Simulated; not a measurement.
# Simulated STM of CN on honeycomb SiC, top site

Wanted: filled- and empty-state images of CN on honeycomb SiC, top site.

Main program and level: unnamed code; plane-wave DFT, PBE-D4, built-in PAW, in the first sound run; inputs show where later runs differ.

## Step 1: The starting structure

The cell holds 20 atoms: 9 Si, 10 C and 1 N. Cell: a = 9.300 Å, b = 9.300 Å, c = 21.235 Å, α = 90.0°, β = 90.0°, γ = 120.0°. Vacuum lies along c.

## Step 2: Relaxing the slab

The structure is relaxed first, because levels and dipoles at a surface follow the positions of the outer atoms.

File input.yaml:

```yaml
crystal:
  lattice:
    - [9.3, 0.0, 0.0]
    - [-4.65, 8.0540362552, 0.0]
    - [0.0, 0.0, 21.234799]
  atoms:
    - { symbol: Si, position: [0.11111111, 0.22222222, 0.4002863413] }
    - { symbol: Si, position: [0.11111111, 0.55555556, 0.4002863413] }
    - { symbol: Si, position: [0.11111111, 0.88888889, 0.4002863413] }
    - { symbol: C, position: [0.22222222, 0.11111111, 0.4002863413] }
    - { symbol: C, position: [0.22222222, 0.44444444, 0.4002863413] }
    - { symbol: C, position: [0.22222222, 0.77777778, 0.4002863413] }
    - { symbol: Si, position: [0.44444444, 0.22222222, 0.4002863413] }
    - { symbol: Si, position: [0.44444444, 0.55555556, 0.4002863413] }
    - { symbol: Si, position: [0.44444444, 0.88888889, 0.4002863413] }
    - { symbol: C, position: [0.55555556, 0.11111111, 0.4002863413] }
    - { symbol: C, position: [0.55555556, 0.44444444, 0.4002863413] }
    - { symbol: C, position: [0.55555556, 0.77777778, 0.4002863413] }
    - { symbol: Si, position: [0.77777778, 0.22222222, 0.4002863413] }
    - { symbol: Si, position: [0.77777778, 0.55555556, 0.4002863413] }
    - { symbol: Si, position: [0.77777778, 0.88888889, 0.4002863413] }
    - { symbol: C, position: [0.88888889, 0.11111111, 0.4002863413] }
    - { symbol: C, position: [0.88888889, 0.44444444, 0.4002863413] }
    - { symbol: C, position: [0.88888889, 0.77777778, 0.4002863413] }
    - { symbol: C, position: [0.1111111111, 0.2222222222, 0.5462731246], spin: 1.0 }
    - { symbol: "N", position: [0.1111111111, 0.2222222222, 0.5997136587] }
magnetization:
  spin_polarized: true
kpoints:
  mp_grid: { grid: [4, 4, 1] }
hamiltonian:
  xc: pbe
  dispersion: d4
scf:
  occupations: { method: fermi_dirac, width: 0.05 }
  convergence: { dr2_threshold: 1.0e-08 }
efield:
  axis: 3
  dipole_correction: true
  ramp_position: 0.97
  ramp_width: 0.06
relax:
  f_tol: 0.015
  max_steps: 90
  constraints: [{ sites: [0] }]
output:
  write_potential: true
  write_density: true
  volumetric_format: npy
```

Run with:

```bash
> dft run input.yaml --threads 4 --pin off --max-ram 6144MiB --backend cpu --events-out ev --progress --plain --runs-dir out
```

Numbers of over 12 decimals in the logs are rounded to 6 here.

The log of the run:

```text
Engine: dft, aarch64-unknown-linux-gnu
Pseudopotentials: kind: paw
Pseudopotential: Si, paw, valence charge 4, recommended cutoff 420 eV (normal), Si.paw
Pseudopotential: C, paw, valence charge 4, recommended cutoff 420 eV (normal), C.paw
Pseudopotential: N, paw, valence charge 5, recommended cutoff 420 eV (normal), N.paw
Functional definition: PBE
  parameter kappa = 0.804
  parameter beta = 0.066725
  exchange = pbe_x(kappa = kappa, mu = beta*pi^2/3)
  correlation = pbe_c(beta = beta)
Crystal: 20 atoms, lattice volume = 1590.540 Å³
Basis set: ecut = 420 eV, 31151 PW (Γ), exchange–correlation on 128×128×288 points (8 copies of the dense FFT grid, shifted against one another)
Bands: 61, of which v1, the nominal top of the filled ones, is band 41 counted from 1 (40 counted from 0)
Symmetry: 6 space group operations
k-points: 4 of 16 (time reversal used)
Non-local potential: Si, projectors of the file, l = 0: 2, l = 1: 2, l = 2: 2
Non-local potential: C, projectors of the file, l = 0: 2, l = 1: 2, l = 2: 1
Non-local potential: N, projectors of the file, l = 0: 2, l = 1: 2, l = 2: 1
PAW form: soft (Blöchl's): semilocal exchange-correlation on the pseudo side does not see the compensation charge
PAW one-centre angular grid: Si, 110 points (default); XC on 64 Gauss nodes
PAW one-centre angular grid: C, 110 points (default); XC on 64 Gauss nodes
PAW one-centre angular grid: N, 110 points (default); XC on 64 Gauss nodes
Starting moments: Σ|m| = 1 μB on 1 of 20 sites
Initial wavefunctions: pseudopotential atomic-orbital guess
Functional: x = pbe(κ = 0.804, μ = 0.219515), c = pbe(β = 0.066725)
SCF iter   1: F=—  HF=-8635.044861 eV  |F-HF|=—  |Δ(HF+E_count)|=         —  Δρ=3.19e-2 (↑3.07e-2 ↓3.19e-2)  dr2=8.53e1  dr2_m=2.00e-1  M=0.216 μB ∫|m|=0.427 μB  β_m=0.30  ethr=3.10e-3  p=-0.000 e·Å  D=-5.80e-9 V/Å  ΔV_dip=0.00 eV  dr2_dipole=6.25e-1  V_vac-E_F(+/−)=9.71/9.71 eV  ⟨swp⟩=9.2  Hψ=2783  notcnv=0  defer=4
efield: sawtooth ramp at fractional position 0.9700 (set: `efield.ramp_position`, or a place that a band, a saddle search or an elastic batch's reference lends), width 0.0600; the density the first Hamiltonian is built on has a dipole p = -0.000 e·Å; the dipole correction subtracts the counter field D = -5.80e-9 V/Å, which shifts the + side's vacuum level by +0.00 eV against the − side's; the planar-averaged density in the ramp window peaks in size at 2.1e-8 e/Å³
preconditioner: auto → LDOS  [metal: Δε(μ)=0.034 eV  Ē_g=11.457 eV  σ=0.050 eV  W_gap=0.17  n_scr=124 (ndim 8)  ℏωp=8.3 eV  f_vac=0.713  D(μ)=11.03/eV (n_scr^D=36)]
spin=Collinear: LDOS preconditioning applied to the charge; magnetization (m = ρ↑ − ρ↓) channel mixes plain (no charge-response kernel on spin).
SCF iter   2: F=—  HF=-8618.905377 eV  |F-HF|=—  |Δ(HF+E_count)|=    1.61e1  Δρ=2.01e-2 (↑1.89e-2 ↓2.01e-2)  dr2=3.41e1  dr2_m=1.20e-1  M=0.155 μB ∫|m|=0.350 μB  β_m=0.30  ethr=3.10e-3  p=-0.260 e·Å  D=-2.96e-2 V/Å  ΔV_dip=0.63 eV  dr2_dipole=4.99e-1  V_vac-E_F(+/−)=8.86/8.23 eV  ⟨swp⟩=3.0  Hψ=986  notcnv=0  defer=104  κ⁻¹=1.0e0(r=1)
SCF iter   3: F=—  HF=-8608.299502 eV  |F-HF|=—  |Δ(HF+E_count)|=    1.06e1  Δρ=8.01e-3 (↑8.01e-3 ↓7.12e-3)  dr2=1.58e0  dr2_m=5.28e-2  M=0.670 μB ∫|m|=0.749 μB  β_m=0.30  ethr=3.10e-3  p=-0.785 e·Å  D=-8.93e-2 V/Å  ΔV_dip=1.90 eV  dr2_dipole=9.26e-3  V_vac-E_F(+/−)=7.68/5.78 eV  ⟨swp⟩=5.1  Hψ=1170  notcnv=0  defer=104  κ⁻¹=2.2e-2(r=2)
SCF iter   4: F=—  HF=-8608.633695 eV  |F-HF|=—  |Δ(HF+E_count)|=   3.34e-1  Δρ=5.90e-3 (↑5.90e-3 ↓5.46e-3)  dr2=8.73e-1  dr2_m=6.29e-2  M=0.824 μB ∫|m|=0.887 μB  β_m=1.00  ethr=1.95e-3  p=-0.869 e·Å  D=-9.89e-2 V/Å  ΔV_dip=2.10 eV  dr2_dipole=1.82e-3  V_vac-E_F(+/−)=7.56/5.46 eV  ⟨swp⟩=1.8  Hψ=582  notcnv=0  defer=104  κ⁻¹=1.6e-3(r=3)
SCF iter   5: F=—  HF=-8609.312379 eV  |F-HF|=—  |Δ(HF+E_count)|=   6.79e-1  Δρ=2.75e-3 (↑1.72e-3 ↓2.75e-3)  dr2=5.55e-1  dr2_m=1.42e-2  M=0.951 μB ∫|m|=1.031 μB  β_m=1.00  ethr=1.08e-3  p=-0.964 e·Å  D=-1.10e-1 V/Å  ΔV_dip=2.33 eV  dr2_dipole=2.41e-2  V_vac-E_F(+/−)=7.29/4.96 eV  ⟨swp⟩=2.5  Hψ=699  notcnv=0  defer=104  κ⁻¹=2.0e-4(r=4)
SCF iter   6: F=—  HF=-8609.332207 eV  |F-HF|=—  |Δ(HF+E_count)|=   1.98e-2  Δρ=2.37e-3 (↑1.83e-3 ↓2.37e-3)  dr2=6.36e-1  dr2_m=1.96e-3  M=0.975 μB ∫|m|=1.067 μB  β_m=1.00  ethr=6.85e-4  p=-0.949 e·Å  D=-1.08e-1 V/Å  ΔV_dip=2.29 eV  dr2_dipole=3.04e-2  V_vac-E_F(+/−)=7.20/4.91 eV  ⟨swp⟩=1.0  Hψ=568  notcnv=0  defer=104  κ⁻¹=3.9e-5(r=5)
SCF iter   7: F=—  HF=-8609.346323 eV  |F-HF|=—  |Δ(HF+E_count)|=   1.41e-2  Δρ=2.41e-3 (↑2.07e-3 ↓2.41e-3)  dr2=7.60e-1  dr2_m=6.18e-4  M=0.988 μB ∫|m|=1.084 μB  β_m=1.20  ethr=6.85e-4  p=-0.956 e·Å  D=-1.09e-1 V/Å  ΔV_dip=2.31 eV  dr2_dipole=4.02e-2  V_vac-E_F(+/−)=7.18/4.87 eV  ⟨swp⟩=1.0  Hψ=384  notcnv=0  defer=104
Mixer restart at iter 7: flushing history
spin-set hold released at iteration 7 (site moments contracting): the magnetisation degrees of freedom join the quasi-Newton model from the next iteration; the mixer history was flushed
SCF iter   8: F=—  HF=-8609.301447 eV  |F-HF|=—  |Δ(HF+E_count)|=   4.49e-2  Δρ=1.92e-3 (↑1.92e-3 ↓1.49e-3)  dr2=4.23e-1  dr2_m=8.51e-4  M=0.965 μB ∫|m|=1.064 μB  β_m=0.64  ethr=6.85e-4  p=-0.916 e·Å  D=-1.04e-1 V/Å  ΔV_dip=2.21 eV  dr2_dipole=2.35e-2  V_vac-E_F(+/−)=7.15/4.94 eV  ⟨swp⟩=1.0  Hψ=384  notcnv=0  defer=104
density mixer auto → msr1: a metal under ldos (density of states about μ 0.33 of a free-electron gas's, 124 screened modes)
SCF iter   9: F=—  HF=-8609.311295 eV  |F-HF|=—  |Δ(HF+E_count)|=   9.85e-3  Δρ=3.66e-3 (↑1.06e-3 ↓3.66e-3)  dr2=3.51e-1  dr2_m=7.57e-2  M=0.633 μB ∫|m|=0.755 μB  β_m=0.82  ethr=5.23e-4  p=-0.830 e·Å  D=-9.45e-2 V/Å  ΔV_dip=2.01 eV  dr2_dipole=3.16e-2  V_vac-E_F(+/−)=7.16/5.16 eV  ⟨swp⟩=3.0  Hψ=626  notcnv=0  defer=102
SCF iter  10: F=—  HF=-8609.333992 eV  |F-HF|=—  |Δ(HF+E_count)|=   2.27e-2  Δρ=3.27e-3 (↑5.61e-4 ↓3.27e-3)  dr2=4.65e-1  dr2_m=4.19e-2  M=0.589 μB ∫|m|=0.694 μB  β_m=0.91  ethr=4.33e-4  p=-0.854 e·Å  D=-9.72e-2 V/Å  ΔV_dip=2.06 eV  dr2_dipole=4.45e-2  V_vac-E_F(+/−)=7.25/5.19 eV  ⟨swp⟩=2.0  Hψ=536  notcnv=0  defer=102
SCF iter  11: F=—  HF=-8609.315794 eV  |F-HF|=—  |Δ(HF+E_count)|=   1.82e-2  Δρ=5.89e-4 (↑5.89e-4 ↓4.24e-4)  dr2=1.55e-2  dr2_m=4.95e-4  M=0.779 μB ∫|m|=0.863 μB  β_m=0.79  ethr=4.33e-4  p=-0.927 e·Å  D=-1.06e-1 V/Å  ΔV_dip=2.24 eV  dr2_dipole=4.16e-5  V_vac-E_F(+/−)=7.33/5.09 eV  ⟨swp⟩=1.9  Hψ=497  notcnv=0  defer=102
[...]
iter 12 did not close the SCF: its close was put off for a magnetic moment that had not settled (scf_convergence_deferred on its scf_iter line)
SCF iter  12: F=-8611.308252 eV  HF=-8611.308252 eV  |F-HF|=2.09e-8  |Δ(HF+E_count)|=   3.77e-8  Δρ=2.40e-7 (↑2.40e-7 ↓2.34e-7)  dr2=1.31e-9  dr2_m=6.64e-10  M=0.453 μB ∫|m|=0.521 μB  β_m=1.00  ethr=1.99e-12  p=-0.614 e·Å  D=-6.98e-2 V/Å  ΔV_dip=1.48 eV  dr2_dipole=1.36e-11  V_vac-E_F(+/−)=6.71/5.23 eV  ⟨swp⟩=5.9  Hψ=3036  notcnv=0
SCF iter  13: F=-8611.308252 eV  HF=-8611.308252 eV  |F-HF|=3.05e-9  |Δ(HF+E_count)|=   2.53e-8  Δρ=5.96e-8 (↑5.96e-8 ↓5.89e-8)  dr2=2.67e-10  dr2_m=8.54e-12  M=0.452 μB ∫|m|=0.520 μB  ethr=1.62e-12  p=-0.614 e·Å  D=-6.98e-2 V/Å  ΔV_dip=1.48 eV  dr2_dipole=8.06e-14  V_vac-E_F(+/−)=6.71/5.23 eV  ⟨swp⟩=6.0  Hψ=2914  notcnv=0
WARN: dispersion: an atom stands within reach of a switch of its C6 between two reference coordination numbers of its element: through that C6 alone, e_disp changes by 0.025 eV or more while the distances to its neighbours run over a stretch of 0.05 Å that contains this geometry (sites counted from 0 in the run's list of atoms or, in a supercell that it derives, in that cell's: here a list of 20) — site 1 (Si): coordination number 3.249 (about 3.04 to 3.45 with every neighbour 0.05 Å farther or nearer), switch near 3.234 between the references 3.667 (weight 0.54) and 2.800 (weight 0.46), e_disp changing by some 0.04 eV; [rest of the remark cut]
SCF 12 converged in 13 iterations: F = -8611.308252 eV  dr2 = 2.67e-10
relax step  12: F+E_penalty+E_count = -8611.30825186 eV  Δ(F+E_penalty+E_count) = -2.872e-4 eV  max|allowed force component| = 4.815e-3 eV/Å  Δτ_max = 0.0136 Å  (13 SCF iters, accepted)
NSCF: frozen V_eff on 4 k-points
the band table was solved once a step of the walk had ended and its energy, with any forces and stress, was formed, with the checks that follow a solve (4007 applications of the Hamiltonian). They found nothing against the state; the energy, forces and stress were not computed again (output.eigenvalues in the input reference)
WARN: The output density's exchange-correlation potential varies sharply where the density is thin. Do not read a vacuum level from v_tot or v_xc, or from such a field of the output density. On a cell that repeats whose density bears no net charge and no dipole along the vacuum's axis use v_es (v_loc + v_h of the components); under efield.dipole_correction with no amplitude use v_es + v_field, which holds any externa [...]
SCF converged after 13 iterations
Magnetization: 0.4520 μB (40.7260 up, 40.2740 down)
Absolute magnetization: 0.5206 μB (∫|ρ↑−ρ↓|, with the PAW one-centre terms)
Spin contamination: 0.0011 ħ² per cell (⟨S²⟩ above its minimum at these occupations)
Per-site moments (μB) at R_I (Å): [(0.000137224, 0.761337), (-0.000945262, 0.732649), (-0.000945262, 0.732649), (0.030576, 0.732649), (0.030576, 0.732649), (0.016380, 0.739723), (-0.000945262, 0.732649), (-0.000945262, 0.732649), (-0.00101418, 0.739723), (0.016380, 0.739723), (0.029177, 0.739035), (0.016380, 0.739723), (-0.000945262, 0.732649), (-0.0013063, 0.739035), (-0.000945262, 0.732649), (0.030576, 0.732649), (0.029177, 0.739035), (0.029177, 0.739035), (0.00336241, 0.481035), (0.00183597, 0.481035)]
Free energy (F): -8611.308252 eV
Harris-Foulkes:  -8611.308252 eV  (|F-HF|=3.05e-9)
Internal energy: -8611.245277 eV  (E = F + TS)
E sigma→0 (E₀):  -8611.276765 eV
Entropy (-TS):   -0.062974 eV (-3.149 meV/atom)
Fermi energy:    -4.111790 eV
Dipole field:    D = -0.069807 V/Å  (p = -0.613591 e·Å, saw-weighted, corrected)
Work function:   Φ+ = 6.7134 eV   Φ− = 5.2311 eV
Levels:          The Fermi level and band energies are counted from a zero that moves with the ramp; work functions are not
--- Per-component energies (eV) ---
  E_band       = -783.505023
  E_kinetic    = 1393.596994
  E_local      = -22322.913697  (includes V_loc(G=0)·N_el)
  E_nonlocal   = 549.480399
  E_hartree    = 10401.847084
  E_xc         = -1034.303813
  E_vxc        = -1087.187475  (∫ρ·V_xc dr)
  E_paw        = -5734.290897  (= ΣΔE_a)
  E_vpaw       = -107.301151  (= ΣTr[D̂ρ^β])
  E_aug_tail   = 0.000225  (compensation charges beyond the density's cutoff)
  E_efield     = 0.021416  (sawtooth field / dipole correction)
  E_vefield    = -12.874628  (∫n·V_field dr)
  E_ewald      = 8138.341054
  E_disp       = -3.024044  (pairwise vdW)
  E_smearing   = -0.062974  (= −TS)
  E_closure    = -0.000000  (closes the sum)
  Σ components = -8611.308252   (vs F -8611.308252, Δ=0.00e0)
--- Forces (eV/Å), atoms counted from 1 ---
  atom   1  Si     0.00000000    -0.00000000     0.01365396
  atom   2  Si    -0.00228791    -0.00015174    -0.00114681
  atom   3  Si    -0.00127537    -0.00190552    -0.00114681
  atom   4  C      0.00007654    -0.00004419     0.00002059
  atom   5  C      0.00000000     0.00008838     0.00002059
  atom   6  C      0.00124874     0.00072096    -0.00075726
  atom   7  Si     0.00101254     0.00205726    -0.00114681
  atom   8  Si     0.00228791    -0.00015174    -0.00114681
  atom   9  Si     0.00000000    -0.00000000    -0.00290468
  atom  10  C      0.00000000    -0.00144192    -0.00075726
  atom  11  C     -0.00031240    -0.00018036    -0.00013547
  atom  12  C     -0.00124874     0.00072096    -0.00075726
  atom  13  Si    -0.00101254     0.00205726    -0.00114681
  atom  14  Si     0.00000000    -0.00000000    -0.00151572
  atom  15  Si     0.00127537    -0.00190552    -0.00114681
  atom  16  C     -0.00007654    -0.00004419     0.00002059
  atom  17  C      0.00031240    -0.00018036    -0.00013547
  atom  18  C     -0.00000000     0.00036072    -0.00013547
  atom  19  C      0.00000000    -0.00000000    -0.00455756
  atom  20  N      0.00000000    -0.00000000     0.00481512
  max |Σ_I F_I| component: 6.13e-6 eV/Å
--- Band table (eV; the first three rows and the last of 8) ---
  k-point 0 ↑: bands = [... 37 lower, -5.2849, -4.8274, -4.0099, -4.0099, -1.3894, -0.9321, -0.6749, -0.1146, ... 16 higher]
  k-point 1 ↑: bands = [... 37 lower, -5.2704, -4.6724, -4.2579, -4.1515, -1.2349, -1.0411, -0.6948, -0.5039, ... 16 higher]
  k-point 2 ↑: bands = [... 37 lower, -4.8593, -4.7148, -4.6464, -4.2682, -1.3847, -0.8848, -0.8628, -0.8236, ... 16 higher]
  k-point 3 ↓: bands = [... 37 lower, -4.7995, -4.5933, -4.3628, -4.1423, -1.3394, -1.2727, -0.8515, -0.2934, ... 16 higher]
--- Relaxed structure (12 steps of the walk, 12 accepted, 0 SCFs on fresh bases) ---
  F+E_penalty+E_count = -8611.30825186 eV   max|allowed force component| = 4.815e-3 eV/Å
  atoms:
    - { symbol: Si, position: [0.111111, 0.222222, 0.4002863413] }
    - { symbol: Si, position: [0.112264, 0.554636, 0.375281] }
    - { symbol: Si, position: [0.112264, 0.890961, 0.375281] }
    - { symbol: C, position: [0.222001, 0.111332, 0.378406] }
    - { symbol: C, position: [0.222001, 0.444003, 0.378406] }
    - { symbol: C, position: [0.221791, 0.777562, 0.371335] }
    - { symbol: Si, position: [0.442372, 0.221070, 0.375281] }
    - { symbol: Si, position: [0.442372, 0.554636, 0.375281] }
    - { symbol: Si, position: [0.444444, 0.888889, 0.371646] }
    - { symbol: C, position: [0.555771, 0.111542, 0.371335] }
    - { symbol: C, position: [0.555332, 0.444332, 0.376253] }
    - { symbol: C, position: [0.555771, 0.777562, 0.371335] }
    - { symbol: Si, position: [0.778698, 0.221070, 0.375281] }
    - { symbol: Si, position: [0.777778, 0.555556, 0.376531] }
    - { symbol: Si, position: [0.778698, 0.890961, 0.375281] }
    - { symbol: C, position: [0.889331, 0.111332, 0.378406] }
    - { symbol: C, position: [0.889001, 0.444332, 0.376253] }
    - { symbol: C, position: [0.889001, 0.778002, 0.376253] }
    - { symbol: C, position: [0.111111, 0.222222, 0.488731] }
    - { symbol: N, position: [0.111111, 0.222222, 0.543648] }
```

Run time: 5.8 min. Hardware: 4 threads of Arm Neoverse V1, shared host; peak memory 2.5 GiB.

Step by step:

| step | energy less that of the first step (eV) | largest force component (eV/Å) |
| --- | --- | --- |
| 1 | 0.0000 | 5.2353 |
| 2 | -0.2633 | 0.6877 |
| 3 | -0.4657 | 1.4247 |
| 4 | -0.7369 | 1.8401 |
| 5 | -1.0796 | 1.3424 |
| 6 | -1.4456 | 0.8182 |
| 7 | -1.6953 | 0.5671 |
| 8 | -1.8579 | 0.1666 |
| 9 | -1.9500 | 0.0986 |
| 10 | -1.9765 | 0.2075 |
| 11 | -1.9877 | 0.0266 |
| 12 | -1.9880 | 0.0048 |

The run keeps the 6 symmetry operations that it works with, so distortions that break them were not tested.

The atoms that moved most (Å):

| atom | dx | dy | dz | length |
| --- | --- | --- | --- | --- |
| C19 | 0.000 | 0.000 | -1.222 | 1.222 |
| N20 | 0.000 | 0.000 | -1.191 | 1.191 |
| C10 | 0.000 | 0.003 | -0.615 | 0.615 |
| C6 | -0.003 | -0.002 | -0.615 | 0.615 |
| C12 | 0.003 | -0.002 | -0.615 | 0.615 |
| Si9 | 0.000 | 0.000 | -0.608 | 0.608 |
| Si2 | 0.015 | -0.007 | -0.531 | 0.531 |
| Si15 | -0.001 | 0.017 | -0.531 | 0.531 |

This step gave:

- energy at zero smearing: -8611.2768 eV
- total moment: 0.4520 μB
- work function, upper face: 6.713 eV
- work function, lower face: 5.231 eV
- dipole along the normal: -0.6136 e·Å
- step between the vacuum levels: 1.482 eV

The relaxation took 12 steps and lowered the energy by 2.0 eV; the largest force on the free atoms ends at 0.0048 eV/Å.

The work function of the upper face is 6.71 eV.

(Continued in part 2 of 3.)

[Logs are printed without paths, hosts, clocks, repeated set-up lines and the standing remarks that a program may print on its own settings, such as how far it seeks lower states.]

[Hosts, paths, dates, database ids (printed as entryN), source tags and the programs' standing remarks are cut or masked in the printed files.]
